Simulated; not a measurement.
# Electroresistance of Ru/BeO/Rh, part 4 of 6

Wanted: the change of resistance of Ru/BeO/Rh with the barrier's polarity. The lower electrode is Ru hcp(0001), the upper one Rh fcc(111); the barrier is BeO wurtzite(0001) (whole bilayers). In the first transport cell, after relaxation, the nearest pair of electrode and barrier is Ru–O at 2.15 Å, along the normal, at the lower face and Rh–Be at 2.47 Å, along the normal, at the upper one. All share a net of side 2.72 Å, which strains the lower electrode by +0.0 %, the upper one by +0.4 % and the barrier by +0.4 %, against typed lattice constants near PBE's. The first steps treat the bulk electrodes alone.

PBE DFT, plane waves, PAW files (the session's first sound run).

So far. Step 4 (Relaxing the interfaces, polarity O face on the lower …): The largest force component on a free atom ends at 0.034 eV/Å. The work functions of the outer faces are 4.95 and 5.17 eV. Step 5 (Transmission over a wide range of energy, polarity O …): At the Fermi level the transmission is 6.3e-5, as a zone mean for one spin on this coarse mesh. At the Fermi level the layers of this cell's barrier hold from 1.0e-4 to 0.040 states an eV and atom.

### Step 6. Conductance, polarity O face on the lower electrode, gap between the electrodes 11.7 Å

Level of this step: PBE DFT, plane waves, PAW files; ballistic transmission by layer matching between semi-infinite leads.

The conductance needs T(E) within ten thermal energies of the Fermi level, on steps under 1.5 kT, and a finer mesh (36×36), since the current can rest on few wavevectors.

Input file input.yaml:

```yaml
crystal:
  lattice:
    - [2.72, 0.0, 0.0]
    - [-1.36, 2.3555890983, 0.0]
    - [0.0, 0.0, 62.5453486612]
  atoms:
    - { symbol: Ru, position: [0.33333333, 0.66666667, 0.1119187941] }
    - { symbol: Ru, position: [0.0, 0.0, 0.146276446] }
    - { symbol: Ru, position: [0.33333333, 0.66666667, 0.1806340978] }
    - { symbol: Ru, position: [0.0, 0.0, 0.2149917497] }
    - { symbol: Ru, position: [0.33333333, 0.66666667, 0.2493494016] }
    - { symbol: Ru, position: [0.0, 0.0, 0.2837070534] }
    - { symbol: Ru, position: [0.33333333, 0.66666667, 0.3180647053] }
    - { symbol: Ru, position: [0.0, 0.0, 0.3524223571] }
    - { symbol: Ru, position: [0.33333333, 0.66666667, 0.386780009] }
    - { symbol: Ru, position: [0.0, 0.0, 0.4211376609] }
    - { symbol: Ru, position: [0.33333333, 0.66666667, 0.4540145541] }
    - { symbol: O, position: [0.33333333, 0.66666667, 0.4883478501] }
    - { symbol: Be, position: [0.66666667, 0.33333333, 0.4960082331] }
    - { symbol: O, position: [0.66666667, 0.33333333, 0.5231035545] }
    - { symbol: Be, position: [0.33333333, 0.66666667, 0.5312749178] }
    - { symbol: O, position: [0.33333333, 0.66666667, 0.558239173] }
    - { symbol: Be, position: [0.66666667, 0.33333333, 0.5664278545] }
    - { symbol: O, position: [0.66666667, 0.33333333, 0.5934739737] }
    - { symbol: Be, position: [0.33333333, 0.66666667, 0.601638398] }
    - { symbol: Rh, position: [0.33333333, 0.66666667, 0.6410642769] }
    - { symbol: Rh, position: [0.66666667, 0.33333333, 0.6762570546] }
    - { symbol: Rh, position: [0.0, 0.0, 0.7115610798] }
    - { symbol: Rh, position: [0.33333333, 0.66666667, 0.746865105] }
    - { symbol: Rh, position: [0.66666667, 0.33333333, 0.7821691302] }
    - { symbol: Rh, position: [0.0, 0.0, 0.8174731555] }
    - { symbol: Rh, position: [0.33333333, 0.66666667, 0.8527771807] }
    - { symbol: Rh, position: [0.66666667, 0.33333333, 0.8880812059] }
kpoints:
  mp_grid: { grid: [12, 12, 1] }
scf:
  occupations: { method: fermi_dirac, width: 0.1 }
  max_iter: 150
hamiltonian:
  xc: pbe
output:
  transmission:
    kmesh: [36, 36]
    e_range: [-0.26, 0.27]
    de: 0.0375
    leads: [[4, 6], [23, 24]]
```

The run is started by

```console
> dft run input.yaml --threads 4 --pin off --max-ram 12288MiB --backend cpu --events-out ev --progress --plain --runs-dir out
```

Numbers of over 12 decimals in the logs are rounded to 6 here.

Output:

```text
[...]
Crystal: 27 atoms, lattice volume = 400.741 Å³
Basis set: ecut = 420 eV, 7895 PW (Γ)
Bands: 207, of which v1, the nominal top of the filled ones, is band 172 counted from 1 (171 counted from 0)
Symmetry: 6 space group operations
[...]
k-points: 19 of 144 (time reversal used)
[...]
SCF iter   1: F=—  HF=-118538.522952 eV  |F-HF|=—  |Δ(HF+E_count)|=         —  Δρ=2.68e-2  dr2=4.92e2  ethr=1.77e-3  ⟨swp⟩=7.1  Hψ=15889  notcnv=0  defer=68
[...]
SCF iter  10: F=-118537.949437 eV  HF=-118537.949437 eV  |F-HF|=1.18e-8  |Δ(HF+E_count)|=   5.30e-8  Δρ=1.21e-6  dr2=1.92e-8  ethr=2.91e-11  ⟨swp⟩=10.3  Hψ=10453  notcnv=0
SCF 1 converged in 10 iterations: F = -118537.949437 eV  dr2 = 1.92e-8
[...]
transmission: 775 of 7747 steps passed
transmission: 1550 of 7747 steps passed
[...]
transmission: 7747 of 7747 steps passed
SCF converged after 10 iterations
Free energy (F): -118537.949437 eV
[...]
Internal energy: -118537.239600 eV  (E = F + TS)
E sigma→0 (E₀):  -118537.594519 eV
Entropy (-TS):   -0.709837 eV (-26.290 meV/atom)
Fermi energy:    15.057152 eV
[...]
--- Band table (eV; the first three rows and the last of 19) ---
  k-point 0: bands = [... 168 lower, 14.0684, 14.0684, 14.0982, 14.1448, 14.1448, 14.3392, 14.3392, 14.3952, ... 31 higher]
  k-point 1: bands = [... 168 lower, 13.8842, 13.9608, 14.0245, 14.0252, 14.2140, 14.2202, 14.2790, 14.2860, ... 31 higher]
  k-point 2: bands = [... 168 lower, 13.7479, 13.7821, 13.8352, 13.8590, 13.9426, 13.9920, 14.0324, 14.0399, ... 31 higher]
  k-point 18: bands = [... 168 lower, 15.1860, 15.2383, 15.3212, 15.3954, 15.4116, 15.4388, 15.6551, 15.8805, ... 31 higher]
--- Transmission ---
  basis      : 55 plane waves across, 61 finite elements along
  points     : 127, standing for a mesh of 36 x 36
  filling    : by the input's occupations and mesh, since the crystals that have channels conduct as metals do. If one of these is a semiconductor, that mesh has misplaced its level
[...]
filled         : 8.3 meV over the level at which it is neutral
    channels       : 1.334877e0 a spin
    conductance    : 1.6298e15 S/m² at 300 K; may be off by some 0.0 % by where its bands' edges are placed, 3.6 % from the k-mesh, 0.3 % from the distance to neutral
    slowest decay  : 0.0460 /Å at (0.3056, 0.0000)
[...]
filled         : 13.4 meV under the level at which it is neutral
    channels       : 1.759259e0 a spin
[...]
slowest decay  : 0.1078 /Å at (0.4167, 0.1667)
  junction   : crystal 0 to crystal 1, 17.37 to 46.31 Å
    transmission   : 1.215613e-4 a spin
    conductance    : 1.2027e11 S/m² at 300 K (9.4351e10 on every other point, 1.2037e11 on every other energy)
    error estimate : 0.1 % from the energy spacing and 156.1 % from band edges of the leads and from resonances (wavevectors taken as independent; lower de), 40.0 % from the k-mesh, 36.6 % from the steps of its leads' Hamiltonians or their offsets (lay more layers), 1.9 % from the distance to neutral
    resistance     : 8.3138e0 Ω µm² beyond half of each lead's own
```

The job ended after 4.8 min (4 threads of Intel Xeon Platinum 8488C (Sapphire Rapids), shared host; peak memory 2.5 GiB; 13 min of CPU time).

This step gave:

```
transmission at the Fermi level (a spin, zone mean) : 1.22e-4
channels of the lower lead                          : 1.335
channels of the upper lead                          : 1.759
ballistic conductance of the lower lead             : 1.63e15 S/m²
ballistic conductance of the upper lead             : 2.13e15 S/m²
junction conductance                                : 1.20e11 S/m²
error estimates by source, in the log's order       : 0.1, 156.1, 40, 36.6, 1.9 %
resistance-area product beyond the leads            : 8.314 Ω um²
```

One spin. Table of transmission, zone mean by energy, zero at the Fermi level:

| energy (eV) | transmission, zone mean |
| --- | --- |
| -0.260 | 1.8e-4 |
| -0.223 | 1.8e-4 |
| -0.185 | 2.3e-4 |
| -0.147 | 1.4e-4 |
| -0.110 | 9.7e-5 |
| -0.072 | 8.6e-5 |
| -0.035 | 1.0e-4 |
| 0.003 | 1.2e-4 |
| 0.040 | 9.3e-5 |
| 0.077 | 7.3e-5 |
| 0.115 | 7.3e-5 |
| 0.152 | 9.6e-5 |
| 0.190 | 9.4e-5 |
| 0.228 | 4.1e-5 |
| 0.265 | 4.8e-5 |

One spin. The open channels, zone mean by energy, zero at the Fermi level:

| energy (eV) | lower lead | upper lead |
| --- | --- | --- |
| -0.260 | 1.43 | 1.72 |
| -0.223 | 1.41 | 1.71 |
| -0.185 | 1.51 | 1.71 |
| -0.147 | 1.47 | 1.73 |
| -0.110 | 1.46 | 1.75 |
| -0.072 | 1.40 | 1.81 |
| -0.035 | 1.35 | 1.75 |
| 0.003 | 1.33 | 1.76 |
| 0.040 | 1.32 | 1.77 |
| 0.077 | 1.31 | 1.81 |
| 0.115 | 1.40 | 1.86 |
| 0.152 | 1.35 | 1.91 |
| 0.190 | 1.36 | 1.91 |
| 0.228 | 1.34 | 1.92 |
| 0.265 | 1.36 | 1.93 |

Transmission over k1 and k2. At 0.0025 eV from the Fermi level; zeros and values more than six decades under the largest are shown at that floor.

log10 of the mean of each cell; the least values stand at a floor. Values, 12 rows by 16 columns:
```
-3.7 -3.2 -3.9 -4.6 -5.7 -4.9 -3.8 -3.4 -3.2 -3.3 -4.3 -4.9 -4.8 -4.9 -4.5 -3.2
-3.7 -4.1 -4.5 -5.0 -5.8 -5.5 -5.2 -4.7 -4.3 -3.7 -4.9 -5.0 -5.5 -5.9 -5.4 -5.0
-4.6 -4.8 -5.3 -4.5 -4.4 -4.4 -4.4 -4.5 -4.6 -4.7 -4.9 -4.7 -4.8 -5.3 -5.3 -4.8
-4.7 -8.2 -5.6 -4.3 -5.2 -5.1 -4.8 -4.9 -5.1 -4.5 -4.6 -6.4 -4.9 -4.8 -5.3 -4.9
-3.7 -4.7 -5.3 -4.3 -5.2 -4.6 -4.4 -4.4 -4.4 -4.7 -4.7 -4.5 -5.3 -4.6 -3.7 -4.1
-3.6 -3.5 -4.8 -4.5 -5.0 -4.7 -4.4 -2.6 -2.5 -4.0 -4.6 -4.9 -4.5 -4.6 -3.5 -3.1
-3.2 -3.3 -3.8 -4.8 -4.5 -5.0 -4.5 -3.8 -2.6 -3.8 -4.4 -5.1 -4.6 -4.7 -4.2 -3.3
-4.3 -4.2 -4.9 -4.7 -5.4 -4.4 -4.8 -4.7 -4.4 -4.4 -4.5 -5.1 -4.6 -4.5 -5.3 -4.8
-4.7 -5.1 -5.1 -4.6 -5.4 -6.2 -4.6 -4.5 -5.0 -5.1 -5.2 -5.2 -4.5 -4.6 -8.2 -5.1
-4.7 -5.0 -5.9 -5.2 -4.7 -4.7 -4.7 -4.9 -4.6 -4.5 -4.4 -4.4 -4.5 -5.2 -4.8 -4.6
-4.3 -5.4 -5.4 -5.4 -5.2 -5.3 -3.7 -3.4 -4.1 -4.4 -5.4 -8.2 -5.4 -4.4 -3.9 -3.3
-3.2 -4.0 -4.9 -4.7 -4.7 -4.9 -4.1 -3.1 -3.4 -3.6 -4.7 -4.8 -4.7 -4.7 -3.4 -3.6
```
Columns: k1 (b1) from -0.5 to 0.472; rows upwards: k2 (b2) from -0.5 to 0.472.

G = 1.2e11 S/m² (1/G = 8.31 Ω µm²). Apart from band edges and resonances, the largest error estimate is 40 %, from the mesh across the current. For edges and narrow resonances that could lie between the energies solved the program puts 156 %, while dropping every other energy moves G by 0.1 %. In the worse lead the potential repeats within 52 meV, which the program flags as too much for a lead, so G carries that doubt. By hand, Landauer's formula with T at one energy: G = (e²/h) ΣT / A = 3.874e-5 S × 2.4e-4 / 6.407 Å² = 1.5e11 S/m², with T summed over both spins. The printed value averages T over the Fermi window and is 0.82 times this.

### Step 7. Relaxation, polarity Be face on the lower electrode

This step: PBE DFT, plane waves, PAW files.

System of this step: Ru/BeO/Rh. The cell holds 16 atoms: 4 Ru, 4 Be, 4 O and 4 Rh. Cell: a = 2.720 Å, b = 2.720 Å, c = 40.771 Å, α = 90.0°, β = 90.0°, γ = 120.0°. Vacuum lies along c.

The new interface needs a relaxation of its own, since bond lengths at the faces set the dipole and the overlap. A short slab in vacuum serves: only the barrier and the layers next to it are taken over, and later cells can add or drop layers in the barrier's middle. The dipole correction removes the field that unlike faces would set up across the vacuum.

Input file input.yaml:

```yaml
crystal:
  lattice:
    - [2.72, 0.0, 0.0]
    - [-1.36, 2.3555890983, 0.0]
    - [0.0, 0.0, 40.7713084338]
  atoms:
    - { symbol: Ru, position: [0.0, 0.0, 0.1962164156] }
    - { symbol: Ru, position: [0.33333333, 0.66666667, 0.248826942] }
    - { symbol: Ru, position: [0.0, 0.0, 0.3014374685] }
    - { symbol: Ru, position: [0.33333333, 0.66666667, 0.3540479949] }
    - { symbol: Be, position: [0.33333333, 0.66666667, 0.4146298132] }
    - { symbol: O, position: [0.66666667, 0.33333333, 0.4278695665] }
    - { symbol: Be, position: [0.66666667, 0.33333333, 0.4684499487] }
    - { symbol: O, position: [0.33333333, 0.66666667, 0.481689702] }
    - { symbol: Be, position: [0.33333333, 0.66666667, 0.5222700841] }
    - { symbol: O, position: [0.66666667, 0.33333333, 0.5355098375] }
    - { symbol: Be, position: [0.66666667, 0.33333333, 0.5760902196] }
    - { symbol: O, position: [0.33333333, 0.66666667, 0.5893299729] }
    - { symbol: Rh, position: [0.33333333, 0.66666667, 0.6415725936] }
    - { symbol: Rh, position: [0.66666667, 0.33333333, 0.6956429239] }
    - { symbol: Rh, position: [0.0, 0.0, 0.7497132541] }
    - { symbol: Rh, position: [0.33333333, 0.66666667, 0.8037835844] }
kpoints:
  mp_grid: { grid: [12, 12, 1] }
scf:
  occupations: { method: fermi_dirac, width: 0.1 }
  max_iter: 150
hamiltonian:
  xc: pbe
efield:
  axis: 3
  dipole_correction: true
relax:
  f_tol: 0.04
  max_steps: 90
output:
  forces: true
```

Output:

```text
[...]
Crystal: 16 atoms, lattice volume = 261.230 Å³
Basis set: ecut = 420 eV, 5159 PW (Γ), exchange–correlation on 40×40×576 points (8 copies of the dense FFT grid, shifted against one another)
Bands: 99, of which v1, the nominal top of the filled ones, is band 82 counted from 1 (81 counted from 0)
Symmetry: 6 space group operations
[...]
k-points: 19 of 144 (time reversal used)
[...]
SCF iter   1: F=—  HF=-51776.489815 eV  |F-HF|=—  |Δ(HF+E_count)|=         —  Δρ=6.24e-2  dr2=8.63e2  ethr=1.77e-3  p=0.021 e·Å  D=1.44e-2 V/Å  ΔV_dip=-0.59 eV  dr2_dipole=9.17e2  V_vac-E_F(+/−)=4.90/5.48 eV  ⟨swp⟩=7.8  Hψ=8532  notcnv=0  defer=27
[...]
SCF iter   8: F=-51774.838142 eV  HF=-51774.838158 eV  |F-HF|=1.52e-5  |Δ(HF+E_count)|=   3.89e-6  Δρ=5.70e-5  dr2=2.21e-5  ethr=2.44e-8  p=0.000 e·Å  D=1.33e-4 V/Å  ΔV_dip=-0.01 eV  dr2_dipole=5.32e-7  V_vac-E_F(+/−)=5.13/5.13 eV  ⟨swp⟩=3.6  Hψ=7397  notcnv=0
SCF 1 converged in 8 iterations: F = -51774.838142 eV  dr2 = 2.21e-5
[...]
relax step   1: F+E_penalty+E_count = -51774.83814239 eV  Δ(F+E_penalty+E_count) = +0.000e0 eV  max|allowed force component| = 8.218e-1 eV/Å  Δτ_max = 0.0000 Å  (8 SCF iters, dr2 threshold 4.00e-5 eV, accepted)
[...]
SCF iter   7: F=-51774.899319 eV  HF=-51774.899330 eV  |F-HF|=1.01e-5  |Δ(HF+E_count)|=   9.79e-6  Δρ=7.69e-5  dr2=2.45e-5  ethr=2.57e-8  p=-0.002 e·Å  D=-1.54e-3 V/Å  ΔV_dip=0.06 eV  dr2_dipole=3.25e-8  V_vac-E_F(+/−)=5.11/5.05 eV  ⟨swp⟩=3.9  Hψ=7767  notcnv=0
SCF 2 converged in 7 iterations: F = -51774.899319 eV  dr2 = 2.45e-5
relax step   2: F+E_penalty+E_count = -51774.89931948 eV  Δ(F+E_penalty+E_count) = -6.118e-2 eV  max|allowed force component| = 4.806e-1 eV/Å  Δτ_max = 0.1415 Å  (7 SCF iters, dr2 threshold 4.22e-5 eV, accepted)
SCF iter   1: F=—  HF=-51774.941134 eV  |F-HF|=—  |Δ(HF+E_count)|=         —  Δρ=5.26e-3  dr2=2.61e-1  ethr=2.17e-3  p=-0.002 e·Å  D=-1.54e-3 V/Å  ΔV_dip=0.06 eV  dr2_dipole=1.45e-2  V_vac-E_F(+/−)=5.12/5.06 eV  ⟨swp⟩=3.6  Hψ=3141  notcnv=0  defer=38
[...]
SCF iter   6: F=-51774.933546 eV  HF=-51774.933554 eV  |F-HF|=8.42e-6  |Δ(HF+E_count)|=   7.78e-7  Δρ=3.81e-5  dr2=1.31e-5  ethr=8.80e-9  p=-0.002 e·Å  D=-1.16e-3 V/Å  ΔV_dip=0.05 eV  dr2_dipole=1.81e-7  V_vac-E_F(+/−)=5.12/5.07 eV  ⟨swp⟩=3.6  Hψ=7740  notcnv=0
SCF 3 converged in 6 iterations: F = -51774.933546 eV  dr2 = 1.31e-5
relax step   3: F+E_penalty+E_count = -51774.93354553 eV  Δ(F+E_penalty+E_count) = -3.423e-2 eV  max|allowed force component| = 3.035e-1 eV/Å  Δτ_max = 0.0502 Å  (6 SCF iters, dr2 threshold 1.44e-5 eV, accepted)
[...]
relax step   4: F+E_penalty+E_count = -51774.95253071 eV  Δ(F+E_penalty+E_count) = -1.899e-2 eV  max|allowed force component| = 7.966e-2 eV/Å  Δτ_max = 0.0224 Å  (6 SCF iters, dr2 threshold 3.15e-5 eV, accepted)
[...]
relax step   5: F+E_penalty+E_count = -51774.95350200 eV  Δ(F+E_penalty+E_count) = -9.713e-4 eV  max|allowed force component| = 8.636e-2 eV/Å  Δτ_max = 0.0237 Å  (9 SCF iters, accepted)
SCF iter   1: F=—  HF=-51774.954315 eV  |F-HF|=—  |Δ(HF+E_count)|=         —  Δρ=1.62e-3  dr2=5.40e-2  ethr=4.67e-4  p=-0.002 e·Å  D=-1.15e-3 V/Å  ΔV_dip=0.05 eV  dr2_dipole=1.16e-6  V_vac-E_F(+/−)=5.12/5.07 eV  ⟨swp⟩=3.0  Hψ=2721  notcnv=0  defer=43
[...]
SCF iter   8: F=-51774.954009 eV  HF=-51774.954009 eV  |F-HF|=4.39e-9  |Δ(HF+E_count)|=   4.14e-8  Δρ=2.79e-6  dr2=4.80e-8  ethr=6.10e-11  p=-0.002 e·Å  D=-1.14e-3 V/Å  ΔV_dip=0.05 eV  dr2_dipole=2.37e-9  V_vac-E_F(+/−)=5.12/5.07 eV  ⟨swp⟩=5.0  Hψ=6735  notcnv=0
SCF 6 converged in 8 iterations: F = -51774.954009 eV  dr2 = 4.80e-8
relax step   6: F+E_penalty+E_count = -51774.95400917 eV  Δ(F+E_penalty+E_count) = -5.072e-4 eV  max|allowed force component| = 2.528e-2 eV/Å  Δτ_max = 0.0126 Å  (8 SCF iters, accepted)
SCF converged after 8 iterations
Free energy (F): -51774.954009 eV
[...]
Internal energy: -51774.577427 eV  (E = F + TS)
E sigma→0 (E₀):  -51774.765718 eV
Entropy (-TS):   -0.376582 eV (-23.536 meV/atom)
Fermi energy:    9.648812 eV
Dipole field:    D = -0.001200 V/Å  (p = -0.001733 e·Å, saw-weighted, corrected)
Work function:   Φ+ = 5.1177 eV   Φ− = 5.0688 eV
[...]
--- Forces (eV/Å), atoms counted from 1 ---
  atom   1  Ru     0.00000000     0.00000000     0.00412455
  atom   2  Ru     0.00000000    -0.00000000    -0.00360943
  atom   3  Ru     0.00000000     0.00000000     0.00384134
  atom   4  Ru     0.00000000    -0.00000000     0.00262253
  atom   5  Be     0.00000000    -0.00000000     0.01572818
  atom   6  O     -0.00000000    -0.00000000    -0.02526897
  atom   7  Be     0.00000000     0.00000000    -0.00141129
  atom   8  O      0.00000000     0.00000000     0.02396077
  atom   9  Be     0.00000000    -0.00000000    -0.01428141
  atom  10  O      0.00000000    -0.00000000     0.00064168
  atom  11  Be     0.00000000     0.00000000     0.00375563
  atom  12  O     -0.00000000     0.00000000    -0.01416208
  atom  13  Rh     0.00000000     0.00000000     0.00414967
  atom  14  Rh     0.00000000    -0.00000000     0.00164413
  atom  15  Rh     0.00000000    -0.00000000    -0.00003059
  atom  16  Rh     0.00000000     0.00000000    -0.00156556
  max |Σ_I F_I| component: 1.39e-4 eV/Å
--- Relaxed structure (6 steps of the walk, 6 accepted, 0 SCFs on fresh bases) ---
  F+E_penalty+E_count = -51774.95400917 eV   max|allowed force component| = 2.528e-2 eV/Å
  atoms:
    - { symbol: Ru, position: [1.156482320764457e-17, -4.8572257327350605e-17, 0.195332] }
    - { symbol: Ru, position: [0.333333, 0.666667, 0.246465] }
    - { symbol: Ru, position: [1.156482320764457e-17, -4.8572257327350605e-17, 0.298987] }
    - { symbol: Ru, position: [0.333333, 0.666667, 0.350625] }
    - { symbol: Be, position: [0.333333, 0.666667, 0.416249] }
    - { symbol: O, position: [0.666667, 0.333333, 0.428283] }
    - { symbol: Be, position: [0.666667, 0.333333, 0.470283] }
    - { symbol: O, position: [0.333333, 0.666667, 0.482369] }
    - { symbol: Be, position: [0.333333, 0.666667, 0.524275] }
    - { symbol: O, position: [0.666667, 0.333333, 0.536378] }
    - { symbol: Be, position: [0.666667, 0.333333, 0.578539] }
    - { symbol: O, position: [0.333333, 0.666667, 0.589647] }
    - { symbol: Rh, position: [0.333333, 0.666667, 0.642424] }
    - { symbol: Rh, position: [0.666667, 0.333333, 0.695469] }
    - { symbol: Rh, position: [1.156482320764457e-17, -4.8572257327350605e-17, 0.749310] }
    - { symbol: Rh, position: [0.333333, 0.666667, 0.802447] }
```

Wall time 45 s (4 threads); peak memory 1.1 GiB; 2.8 min of CPU time.

Step by step:

| step | energy less that of the first step (eV) | largest force component (eV/Å) |
| --- | --- | --- |
| 1 | 0.0000 | 0.8218 |
| 2 | -0.0612 | 0.4806 |
| 3 | -0.0954 | 0.3035 |
| 4 | -0.1144 | 0.0797 |
| 5 | -0.1154 | 0.0864 |
| 6 | -0.1159 | 0.0253 |

The run keeps the 6 symmetry operations that it works with, so distortions that break them were not tested.

The atoms that moved most (Å):

| atom | dx | dy | dz | length |
| --- | --- | --- | --- | --- |
| Ru4 | 0.000 | 0.000 | -0.140 | 0.140 |
| Ru3 | 0.000 | 0.000 | -0.100 | 0.100 |
| Be11 | 0.000 | 0.000 | 0.100 | 0.100 |
| Ru2 | 0.000 | 0.000 | -0.096 | 0.096 |
| Be9 | 0.000 | 0.000 | 0.082 | 0.082 |
| Be7 | 0.000 | 0.000 | 0.075 | 0.075 |
| Be5 | 0.000 | 0.000 | 0.066 | 0.066 |
| Rh16 | 0.000 | 0.000 | -0.055 | 0.055 |

Final coordinates:

```cif
data_structure
_symmetry_space_group_name_H-M 'P 1'
_symmetry_Int_Tables_number 1
_cell_length_a 2.7200
_cell_length_b 2.7200
_cell_length_c 40.7713
_cell_angle_alpha 90.000
_cell_angle_beta 90.000
_cell_angle_gamma 120.000
_cell_volume 261.23
loop_
_atom_site_label
_atom_site_type_symbol
_atom_site_fract_x
_atom_site_fract_y
_atom_site_fract_z
_atom_site_occupancy
Ru1 Ru 0.00000 0.00000 0.19533 1
Ru2 Ru 0.33333 0.66667 0.24646 1
Ru3 Ru 0.00000 0.00000 0.29899 1
Ru4 Ru 0.33333 0.66667 0.35062 1
Be5 Be 0.33333 0.66667 0.41625 1
O6 O 0.66667 0.33333 0.42828 1
Be7 Be 0.66667 0.33333 0.47028 1
O8 O 0.33333 0.66667 0.48237 1
Be9 Be 0.33333 0.66667 0.52428 1
O10 O 0.66667 0.33333 0.53638 1
Be11 Be 0.66667 0.33333 0.57854 1
O12 O 0.33333 0.66667 0.58965 1
Rh13 Rh 0.33333 0.66667 0.64242 1
Rh14 Rh 0.66667 0.33333 0.69547 1
Rh15 Rh 0.00000 0.00000 0.74931 1
Rh16 Rh 0.33333 0.66667 0.80245 1
```

Numbers from this step:

* free energy: -51774.9540 eV
* Fermi energy: 9.649 eV
* work function, upper face: 5.118 eV
* work function, lower face: 5.069 eV
* dipole moment: -0.001733 e·Å
* dipole field: -0.001200 V/Å

The largest force component on a free atom ends at 0.025 eV/Å. The work functions of the outer faces are 5.07 and 5.12 eV.

(Part 4 of 6 ends here.)

[Logs are printed without paths, hosts, clocks, repeated set-up lines and the standing remarks that a program may print on its own settings, such as how far it seeks lower states.]

[Hosts, paths, dates, database ids (printed as entryN), source tags and the programs' standing remarks are cut or masked in the printed files.]
